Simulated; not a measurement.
# How fast states decay through BaCS3, part 2 of 3

Wanted: the relaxed cell of BaCS3, its band edges and its decay constants. It is built by putting S for O in the BaCO3 structure of space group R3m, with the volume rescaled by atomic radii. The parent structure comes from the Materials Project.

PBE DFT, plane waves, PAW files (the session's first sound run).

So far. Step 2 (Relaxing the new crystal): The largest force component on a free atom ends at 5.8e-4 eV/Å.

The structure was built from a prototype and need not be the compound's stable phase.

## 3. Band edges

The energy window and the wavevectors of the next steps follow from the band edges, so these are searched first, off the mesh as well.

The input, input.yaml:

```yaml
crystal:
  lattice:
    - [3.2302528814, 1.8649873707, 3.5084478582]
    - [-3.2302528814, 1.8649873707, 3.5084478582]
    - [0.0, -3.7299747413, 3.5084478582]
  atoms:
    - { symbol: Ba, position: [0.0543102797, 0.0543102797, 0.0543102797] }
    - { symbol: C, position: [0.4623628037, 0.4623628037, 0.4623628037] }
    - { symbol: S, position: [0.1500927035, 0.6106175966, 0.6106175966] }
    - { symbol: S, position: [0.6106175966, 0.1500927035, 0.6106175966] }
    - { symbol: S, position: [0.6106175966, 0.6106175966, 0.1500927035] }
kpoints:
  mp_grid: { grid: [6, 6, 6] }
  band_path: { path: [VBM, CBM], npoints: 30 }
scf:
  occupations: { method: fixed }
hamiltonian:
  xc: pbe
output:
  eigenvalues: true
  write_potential: true
  write_density: true
  volumetric_format: npy
  elf: true
```

On the command line:

```console
> dft run input.yaml --threads 2 --pin off --max-ram 4096MiB --backend cpu --events-out ev --progress --plain --runs-dir out
```

Numbers of over 12 decimals in the logs are rounded to 6 here.

Log:

```text
[...]
Crystal: 5 atoms, lattice volume = 126.817 Å³
Basis set: ecut = 420 eV, 2519 PW (Γ)
Bands: 21, of which v1, the nominal top of the filled ones, is band 16 counted from 1 (15 counted from 0)
Symmetry: 6 space group operations
[...]
k-points: 32 of 216 (time reversal used)
[...]
SCF iter   1: F=—  HF=-8910.286176 eV  |F-HF|=—  |Δ(HF+E_count)|=         —  Δρ=2.89e-3  dr2=1.04e-2  ethr=1.77e-3  ⟨swp⟩=4.9  Hψ=3192  notcnv=0  defer=85
[...]
SCF iter   6: F=-8910.283079 eV  HF=-8910.283078 eV  |F-HF|=1.16e-7  |Δ(HF+E_count)|=   1.45e-6  Δρ=8.07e-6  dr2=7.63e-8  ethr=3.13e-10  ⟨swp⟩=9.8  Hψ=4004  notcnv=0
SCF 1 converged in 6 iterations: F = -8910.283079 eV  dr2 = 7.63e-8
[...]
NSCF: frozen V_eff on 32 k-points
[...]
SCF converged after 6 iterations
Free energy (F): -8910.283079 eV
[...]
Internal energy: -8910.283079 eV  (E = F + TS)
E sigma→0 (E₀):  -8910.283079 eV
Fermi energy:    5.387486 eV
[...]
--- Band table (eV; the first three rows and the last of 32) ---
  k-point 0: bands = [... 12 lower, 3.4361, 4.1044, 4.1044, 5.0566, 6.6502, 7.9555, 8.6100, 8.6100, ... 1 higher]
  k-point 1: bands = [... 12 lower, 3.4593, 3.8643, 4.0708, 4.7810, 6.7326, 8.1461, 8.6812, 8.8816, ... 1 higher]
  k-point 2: bands = [... 12 lower, 3.2480, 3.7683, 3.9534, 4.3346, 7.0062, 8.4812, 8.9359, 9.5589, ... 1 higher]
  k-point 31: bands = [... 12 lower, 3.7221, 4.4282, 4.4282, 5.3875, 6.5021, 7.9553, 9.8747, 9.8815, ... 1 higher]
```

It took 6.5 s on 2 threads of Intel Xeon 6975P-C (Granite Rapids), shared host; peak memory 0.43 GiB; 12 s of CPU time.

This step gave:

```yaml
free_energy: -8910.2831 eV
fermi_energy: 5.387 eV
gap_on_the_k_mesh: 0.9576 eV
gap_on_path: 0.9312 eV, by band count; negative where bands overlap
direct_gap_on_path: 1.110 eV
edge_places_on_path: 0, 0.5130 1/A along the path
```

The electronic bands at the labelled points (eV, zero at the Fermi level (highest filled level under fixed occupations); v1 is the highest filled band, c1 the lowest empty one):

| point | v4 | v3 | v2 | v1 | c1 | c2 | c3 | c4 |
| --- | --- | --- | --- | --- | --- | --- | --- | --- |
| VBM | -1.67 | -0.96 | -0.96 | 0.00 | 1.11 | 2.57 | 4.49 | 4.49 |
| halfway | -1.71 | -1.10 | -1.10 | -0.07 | 1.06 | 2.54 | 4.48 | 4.48 |
| CBM | -1.85 | -1.25 | -1.25 | -0.21 | 0.93 | 2.66 | 3.86 | 3.86 |

Valence density in the ac plane of the conventional cell at fractional y = 0.000, with atoms of Ba and C and S within 0.2 Å of it. It is the smooth field of the valence electrons, not physical close to the nuclei.

Ten even steps from '_' (0.0 e/Å³) to '@' (1.7 e/Å³), each cell a mean:
```
**==::________________________..--++
....______________________________..
____________________________________
______........________........______
______..::::::..______..::::::______
______..::::::..______..::::..______
________......__________....________
____________________________________
____________________________________
____________________________________
......__________________________....
++==--::::::..__________..::::::--++
@@@@++====--::________..::--====##@@
%%##==------..________..::------++##
--::..........__________........::::
____________________________________
____________________________________
____________________________________
______________..::::::..____________
....________::==****++--..________..
**==::____..--**++--**++..____..--++
**##++..__..--****==**==..__..--####
::****::____..--++++==::..__..==##--
**##++..______........________--##**
```
Columns run along a (6.5 Å), rows up along c (10.5 Å), edges of the conventional cell, whose origin can differ from the input's. Atoms in or near the plane, at fractional coordinates: Ba at (0.00, 0.05), C at (0.00, 0.46), S at (0.49, 0.12).

Electrostatic potential energy in the ac plane of the conventional cell at fractional y = 0.000, with atoms of Ba and C and S within 0.2 Å of it. With pseudopotentials it is smooth inside the atoms' cores, unlike the true potential.

Ten even steps from '0' (-33 eV) to '9' (10 eV), each cell a mean:
```
246899999999998753
778999999999999887
999999999999999999
999999999999999999
999888999999888999
999988999999888999
999999999999999999
999999999999999999
999999999999999999
999999999999999999
899999999999999998
258888999999988873
016667999999866730
037768999999877750
688889999999988887
999999999999999999
999999999999999999
999999999999999999
899999998889999999
778999862147999887
246899721105998753
003789830116998510
002689974468997400
003789999999998510
```
Columns run along a (6.5 Å; values clipped at the 3rd and 97th percentile), rows up along c (10.5 Å), edges of the conventional cell, whose origin can differ from the input's. Atoms in or near the plane, at fractional coordinates: Ba at (0.00, 0.05), C at (0.00, 0.46), S at (0.49, 0.12).

ELF in the ac plane of the conventional cell at fractional y = 0.000, with atoms of Ba and C and S within 0.2 Å of it. It is the smooth field of the valence electrons, not physical close to the nuclei.

Ten even steps from '_' (0.01) to '@' (0.92), each cell a mean:
```
%%%%**::____..::----::..____..++%%%%
++--..__..::..__________........::==
____..--**##++::____..==**##++::____
____::**%%@@%%++..__--##@@@@##==..__
____--##@@@@@@**..__==%%@@@@%%++..__
____--##@@@@@@++..__--%%@@@@%%++..__
____::++%%%%##--____::**%%%%##--..__
______::====--..______::====--..____
____________________________________
..............________..............
++======++****--____::++****==--==++
++##****##@@%%**..__--%%@@%%****##**
..**####%%@@@@**..__==%%@@@@####%%--
--####**%%@@@@++..__--%%@@@@######++
****++**##%%##--____..++%%%%**++++**
--::::--++++--..______::==++==--::--
______......______________......____
____________::==++++==--..__________
..______..==##%%@@@@%%%%++::______..
##++::__..##@@@@%%%%@@@@%%==__..==**
@@@@##::..##@@@@++::%%@@@@==..++%%@@
==##%%++..**@@@@**==%%@@%%::::##%%++
__==@@**..==%%@@@@@@@@@@**..--%%##..
==##@@**....++##%%%%%%**--__--%%%%++
```
Columns run along a (6.5 Å), rows up along c (10.5 Å), edges of the conventional cell, whose origin can differ from the input's. Atoms in or near the plane, at fractional coordinates: Ba at (0.00, 0.05), C at (0.00, 0.46), S at (0.49, 0.12).

The searched edges give 0.931 eV, under the 0.958 eV of the mesh, which misses an edge.

## 4. Complex bands

This step: PBE DFT, plane waves, PAW files; complex bands by layer matching along the plane's normal.

The same crystal is laid in a cell whose first two vectors span the (101) plane (indices of the standard conventional cell, whose axes can be ordered otherwise than in the bulk input). At fixed energy and wavevector in the plane the solver finds all kz, real and complex. A few wavevectors are listed, (0, 0), (0.2135, 0.2135) and (-0.5, -0.5) in units of the plane's reciprocal vectors; the slowest state needn't be among them.

The input, input.yaml:

```yaml
crystal:
  lattice:
    - [5.120734122, 0.0, 0.0]
    - [1.045328748, 5.012903924, 0.0]
    - [1.045328748, 0.84983444, 4.94034282]
  atoms:
    - { symbol: Ba, position: [0.0543102797, 0.0543102797, 0.0543102797] }
    - { symbol: C, position: [0.4623628037, 0.4623628037, 0.4623628037] }
    - { symbol: S, position: [0.6106175966, 0.6106175966, 0.1500927035] }
    - { symbol: S, position: [0.1500927035, 0.6106175966, 0.6106175966] }
    - { symbol: S, position: [0.6106175966, 0.1500927035, 0.6106175966] }
kpoints:
  mp_grid: { grid: [6, 6, 6] }
scf:
  occupations: { method: fixed }
hamiltonian:
  xc: pbe
output:
  eigenvalues: true
  transmission:
    leads: [[0, 0]]
    kpoints: [[0.0, 0.0], [0.2135, 0.2135], [-0.5, -0.5]]
    e_range: [-1.0, 1.93]
    de: 0.07
```

Log:

```text
[...]
Crystal: 5 atoms, lattice volume = 126.817 Å³
Basis set: ecut = 420 eV, 2519 PW (Γ)
Bands: 21, of which v1, the nominal top of the filled ones, is band 16 counted from 1 (15 counted from 0)
Symmetry: 6 space group operations
[...]
k-points: 32 of 216 (time reversal used)
[...]
SCF iter   1: F=—  HF=-8910.286165 eV  |F-HF|=—  |Δ(HF+E_count)|=         —  Δρ=2.89e-3  dr2=1.04e-2  ethr=1.77e-3  ⟨swp⟩=4.9  Hψ=3195  notcnv=0  defer=84
[...]
SCF iter   6: F=-8910.283079 eV  HF=-8910.283078 eV  |F-HF|=1.16e-7  |Δ(HF+E_count)|=   1.43e-6  Δρ=8.08e-6  dr2=7.64e-8  ethr=3.13e-10  ⟨swp⟩=9.9  Hψ=4003  notcnv=0
SCF 1 converged in 6 iterations: F = -8910.283079 eV  dr2 = 7.64e-8
[...]
transmission: 7 of 21 steps passed
transmission: 14 of 21 steps passed
transmission: 21 of 21 steps passed
SCF converged after 6 iterations
Free energy (F): -8910.283079 eV
[...]
Internal energy: -8910.283079 eV  (E = F + TS)
E sigma→0 (E₀):  -8910.283079 eV
Fermi energy:    5.387486 eV
[...]
--- Band table (eV; the first three rows and the last of 32) ---
  k-point 0: bands = [... 12 lower, 3.4361, 4.1044, 4.1044, 5.0566, 6.6502, 7.9555, 8.6100, 8.6100, ... 1 higher]
  k-point 1: bands = [... 12 lower, 3.4593, 3.8643, 4.0708, 4.7810, 6.7326, 8.1461, 8.6812, 8.8816, ... 1 higher]
  k-point 2: bands = [... 12 lower, 3.2480, 3.7683, 3.9534, 4.3346, 7.0062, 8.4812, 8.9359, 9.5589, ... 1 higher]
  k-point 31: bands = [... 12 lower, 3.7221, 4.4282, 4.4282, 5.3875, 6.5021, 7.9553, 9.8747, 9.8815, ... 1 higher]
--- Transmission ---
  basis      : 227 plane waves across, 7 finite elements along
  points     : 3, as listed
  energies   : 42 from -1.000000 to 1.870000 eV about the Fermi level, 0.070000 eV apart; the leads are filled to 0.478784 eV, and channels, transmission and decay are at 0.470000 eV
  crystal 0  : C1S3Ba1, at the sites [0, 0], period 4.9403 Å: whole cells are its period
    offset         : up to 0.0000 Å between an atom of the period and one for which it stands
    channels       : 0.000000e0 a spin
    conductance    : none, the energies end too early or step too widely for 300 K: set another output.transmission.e_range or a lower de, or, where they end at an eighth of basis.ecutwfc, a higher one
    slowest decay  : 0.2335 /Å at (-0.5000, -0.5000)
```

Elapsed: 18 s, on 2 threads; peak memory 0.76 GiB; 36 s of CPU time.

Numbers from this step:

```
level to which the leads are filled                       : 0.4788 eV from the Fermi level
decay constant at the filling level, zone centre          : 0.2739 Å⁻¹
decay constant at the filling level, slowest listed point : 0.2335 Å⁻¹
```

K parallel (0, 0); values up to 1.5 1/Å, a degenerate pair printed once or twice; energies at which all values exceed this have no row. The Im kz of the slowest decaying states by energy, zero at the highest filled level on the SCF mesh:

| energy (eV) | decay 1 (Å⁻¹) | decay 2 (Å⁻¹) | decay 3 (Å⁻¹) | decay 4 (Å⁻¹) |
| --- | --- | --- | --- | --- |
| -1.00 | 0.189 | 0.388 | 0.562 | 0.568 |
| -0.86 | 0.224 | 0.426 | 0.558 | 0.570 |
| -0.72 | 0.250 | 0.454 | 0.548 | 0.576 |
| -0.58 | 0.272 | 0.475 | 0.537 | 0.579 |
| -0.44 | 0.290 | 0.492 | 0.525 | 0.580 |
| -0.30 | 0.0647 | 0.305 | 0.505 | 0.512 |
| -0.16 | 0.147 | 0.317 | 0.499 | 0.515 |
| -0.02 | 0.191 | 0.327 | 0.485 | 0.523 |
| 0.12 | 0.223 | 0.336 | 0.469 | 0.529 |
| 0.26 | 0.247 | 0.343 | 0.452 | 0.533 |
| 0.40 | 0.266 | 0.348 | 0.433 | 0.536 |
| 0.61 | 0.288 | 0.352 | 0.401 | 0.538 |
| 0.75 | 0.299 | 0.352 | 0.376 | 0.538 |
| 0.89 | 0.308 | 0.347 | 0.350 | 0.529 |
| 1.03 | 0.309 | 0.316 | 0.346 | 0.519 |
| 1.17 | 0.256 | 0.321 | 0.336 | 0.509 |
| 1.31 | 0.321 | 0.325 | 0.498 | 0.526 |
| 1.45 | 0.327 | 0.328 | 0.487 | 0.521 |
| 1.59 | 0.326 | 0.329 | 0.475 | 0.515 |
| 1.73 | 0.319 | 0.329 | 0.462 | 0.508 |
| 1.87 | 0.0791 | 0.310 | 0.328 | 0.448 |

K parallel (0.2135, 0.2135); values up to 1.5 1/Å, a degenerate pair printed once or twice; energies at which all values exceed this have no row. Table of Im kz of the slowest decaying states by energy, zero at the highest filled level on the SCF mesh:

| energy (eV) | decay 1 (Å⁻¹) | decay 2 (Å⁻¹) | decay 3 (Å⁻¹) | decay 4 (Å⁻¹) |
| --- | --- | --- | --- | --- |
| -1.00 | 0.171 | 0.317 | 0.366 | 0.445 |
| -0.86 | 0.206 | 0.355 | 0.429 | 0.441 |
| -0.79 | 0.220 | 0.371 | 0.437 | 0.453 |
| -0.65 | 0.244 | 0.399 | 0.429 | 0.492 |
| -0.51 | 0.262 | 0.420 | 0.422 | 0.523 |
| -0.44 | 0.270 | 0.415 | 0.432 | 0.528 |
| -0.30 | 0.283 | 0.404 | 0.450 | 0.538 |
| -0.23 | 0.288 | 0.399 | 0.458 | 0.542 |
| -0.09 | 0.124 | 0.295 | 0.388 | 0.472 |
| -0.02 | 0.154 | 0.296 | 0.383 | 0.478 |
| 0.05 | 0.177 | 0.297 | 0.378 | 0.484 |
| 0.12 | 0.196 | 0.295 | 0.374 | 0.489 |
| 0.26 | 0.226 | 0.286 | 0.368 | 0.499 |
| 0.40 | 0.248 | 0.269 | 0.365 | 0.506 |
| 0.47 | 0.256 | 0.258 | 0.364 | 0.510 |
| 0.61 | 0.223 | 0.274 | 0.363 | 0.515 |
| 0.75 | 0.174 | 0.286 | 0.362 | 0.518 |
| 0.82 | 0.139 | 0.292 | 0.362 | 0.519 |
| 0.96 | 0.300 | 0.361 | 0.518 | 0.519 |
| 1.10 | 0.307 | 0.359 | 0.499 | 0.518 |
| 1.17 | 0.310 | 0.357 | 0.489 | 0.516 |
| 1.31 | 0.315 | 0.353 | 0.469 | 0.512 |
| 1.38 | 0.316 | 0.350 | 0.459 | 0.510 |
| 1.52 | 0.318 | 0.344 | 0.439 | 0.504 |
| 1.66 | 0.319 | 0.336 | 0.421 | 0.497 |
| 1.73 | 0.0626 | 0.319 | 0.331 | 0.412 |
| 1.87 | 0.170 | 0.318 | 0.318 | 0.396 |

K parallel (0.2135, 0.2135). Table of Re kz of states that move upwards, channel 1 by energy, zero at the highest filled level on the SCF mesh:

| energy (eV) | Re kz of states that move upwards, channel 1 (Å⁻¹) |
| --- | --- |
| -1.00 | -0.300 |
| -0.93 | -0.241 |
| -0.79 | -0.159 |
| -0.72 | -0.125 |
| -0.58 | -0.0612 |
| -0.51 | -0.0295 |
| -0.44 | 0.00327 |
| -0.30 | 0.0801 |
| -0.23 | 0.140 |
| -0.09 | - |
| -0.02 | - |
| 0.12 | - |
| 0.19 | - |
| 0.26 | - |
| 0.40 | - |
| 0.47 | - |
| 0.61 | - |
| 0.68 | - |
| 0.75 | - |
| 0.89 | - |
| 0.96 | 0.254 |
| 1.10 | 0.365 |
| 1.17 | 0.405 |
| 1.31 | 0.477 |
| 1.38 | 0.512 |
| 1.45 | 0.548 |
| 1.59 | 0.631 |
| 1.66 | -0.584 |
| 1.80 | - |
| 1.87 | - |

K parallel (-0.5, -0.5); values up to 1.5 1/Å, a degenerate pair printed once or twice; energies at which all values exceed this have no row. The Im kz of the slowest decaying states by energy, zero at the highest filled level on the SCF mesh:

| energy (eV) | decay 1 (Å⁻¹) | decay 2 (Å⁻¹) | decay 3 (Å⁻¹) | decay 4 (Å⁻¹) |
| --- | --- | --- | --- | --- |
| -1.00 | 0.232 | 0.335 | 0.530 | 0.804 |
| -0.79 | 0.216 | 0.254 | 0.526 | 0.783 |
| -0.58 | 0.263 | 0.492 | 0.521 | 0.762 |
| -0.37 | 0.294 | 0.515 | 0.591 | 0.739 |
| -0.16 | 0.316 | 0.509 | 0.642 | 0.713 |
| -0.02 | 0.327 | 0.505 | 0.665 | 0.695 |
| 0.05 | 0.0848 | 0.331 | 0.503 | 0.674 |
| 0.26 | 0.183 | 0.340 | 0.499 | 0.656 |
| 0.40 | 0.219 | 0.311 | 0.371 | 0.499 |
| 0.61 | 0.258 | 0.278 | 0.390 | 0.506 |
| 0.82 | 0.232 | 0.285 | 0.393 | 0.525 |
| 1.03 | 0.140 | 0.305 | 0.385 | 0.499 |
| 1.24 | 0.320 | 0.370 | 0.416 | 0.641 |
| 1.45 | 0.238 | 0.331 | 0.351 | 0.628 |
| 1.66 | 0.327 | 0.336 | 0.339 | 0.613 |
| 1.87 | 0.296 | 0.343 | 0.374 | 0.597 |

At the listed wavevectors the last open channel is at -0.02 eV and the next at +0.96 eV on the grid. At +0.47 eV, the grid energy nearest the filling level (the middle of the gap on the SCF mesh), the slowest state at the listed wavevectors decays with κ = 0.234 Å⁻¹, its amplitude falling by e over 4.3 Å. Through 1 nm of this crystal that state's transmission falls by exp(−2 × 0.234 Å⁻¹ × 10 Å) = 0.0094.

## 5. Decay over the two-dimensional zone

The listed points could miss the slowest state, so one energy near mid-gap is solved on a mesh of 10×10.

Edit input.yaml of step 4 so:

```diff
@@ -19,6 +19,2 @@
   eigenvalues: true
-  transmission:
-    leads: [[0, 0]]
-    kpoints: [[0.0, 0.0], [0.2135, 0.2135], [-0.5, -0.5]]
-    e_range: [-1.0, 1.93]
-    de: 0.07
+  transmission: { leads: [[0, 0]], kmesh: [10, 10], e_range: [0.47, 0.48], de: 0.05 }
```

Log:

```text
[...]
Crystal: 5 atoms, lattice volume = 126.817 Å³
Basis set: ecut = 420 eV, 2519 PW (Γ)
Bands: 21, of which v1, the nominal top of the filled ones, is band 16 counted from 1 (15 counted from 0)
Symmetry: 6 space group operations
[...]
k-points: 32 of 216 (time reversal used)
[...]
SCF iter   1: F=—  HF=-8910.286165 eV  |F-HF|=—  |Δ(HF+E_count)|=         —  Δρ=2.89e-3  dr2=1.04e-2  ethr=1.77e-3  ⟨swp⟩=4.9  Hψ=3195  notcnv=0  defer=84
[...]
SCF iter   6: F=-8910.283079 eV  HF=-8910.283078 eV  |F-HF|=1.16e-7  |Δ(HF+E_count)|=   1.43e-6  Δρ=8.08e-6  dr2=7.64e-8  ethr=3.13e-10  ⟨swp⟩=9.9  Hψ=4003  notcnv=0
SCF 1 converged in 6 iterations: F = -8910.283079 eV  dr2 = 7.64e-8
[...]
transmission: 28 of 217 steps passed
transmission: 56 of 217 steps passed
[...]
transmission: 217 of 217 steps passed
SCF converged after 6 iterations
Free energy (F): -8910.283079 eV
[...]
Internal energy: -8910.283079 eV  (E = F + TS)
E sigma→0 (E₀):  -8910.283079 eV
Fermi energy:    5.387486 eV
[...]
--- Band table (eV; the first three rows and the last of 32) ---
  k-point 0: bands = [... 12 lower, 3.4361, 4.1044, 4.1044, 5.0566, 6.6502, 7.9555, 8.6100, 8.6100, ... 1 higher]
  k-point 1: bands = [... 12 lower, 3.4593, 3.8643, 4.0708, 4.7810, 6.7326, 8.1461, 8.6812, 8.8816, ... 1 higher]
  k-point 2: bands = [... 12 lower, 3.2480, 3.7683, 3.9534, 4.3346, 7.0062, 8.4812, 8.9359, 9.5589, ... 1 higher]
  k-point 31: bands = [... 12 lower, 3.7221, 4.4282, 4.4282, 5.3875, 6.5021, 7.9553, 9.8747, 9.8815, ... 1 higher]
--- Transmission ---
  basis      : 227 plane waves across, 7 finite elements along
  points     : 31, standing for a mesh of 10 x 10
  energies   : 1 from 0.470000 to 0.470000 eV about the Fermi level; the leads are filled to 0.478784 eV, and channels, transmission and decay are at 0.470000 eV
  crystal 0  : C1S3Ba1, at the sites [0, 0], period 4.9403 Å: whole cells are its period
[...]
channels       : 0.000000e0 a spin
    conductance    : none, crystal 0 has no channel at the energies, or these end too early or step too widely for 300 K: set another output.transmission.e_range or a lower de, or, where they end at an eighth of basis.ecutwfc, a higher one
    slowest decay  : 0.2335 /Å at (0.5000, 0.5000)
```

The job ended after 20 s (2 threads; peak memory 0.8 GiB).

This step gave:

- least decay constant on the mesh: 0.2335 Å⁻¹

Slowest decay constant (1/Å; 0 where a channel is open) over k1 and k2. At 0.4700 eV from the Fermi level.

Values, 10 rows by 10 columns:
```
0.266 0.323 0.350 0.350 0.331 0.313 0.305 0.302 0.275 0.239
0.304 0.350 0.398 0.380 0.344 0.314 0.297 0.278 0.250 0.275
0.307 0.350 0.380 0.389 0.364 0.323 0.285 0.255 0.278 0.302
0.306 0.331 0.344 0.364 0.358 0.309 0.268 0.285 0.297 0.305
0.306 0.313 0.314 0.323 0.309 0.274 0.309 0.323 0.314 0.313
0.306 0.305 0.297 0.285 0.268 0.309 0.358 0.364 0.344 0.331
0.307 0.302 0.278 0.255 0.285 0.323 0.364 0.389 0.380 0.350
0.304 0.275 0.250 0.278 0.297 0.314 0.344 0.380 0.398 0.350
0.266 0.239 0.275 0.302 0.305 0.313 0.331 0.350 0.350 0.323
0.234 0.266 0.304 0.307 0.306 0.306 0.306 0.307 0.304 0.266
```
Columns: k1 (b1) from -0.5 to 0.4; rows upwards: k2 (b2) from -0.5 to 0.4.

The least value on the mesh is 0.234 Å⁻¹ at +0.47 eV. At that energy the listed points give about 0.234 Å⁻¹ by interpolation, so the mesh holds no clearly slower state.

[end of part 2 of 3]

[Logs are printed without paths, hosts, clocks, repeated set-up lines and the standing remarks that a program may print on its own settings, such as how far it seeks lower states.]

[Hosts, paths, dates, database ids (printed as entryN), source tags and the programs' standing remarks are cut or masked in the printed files.]
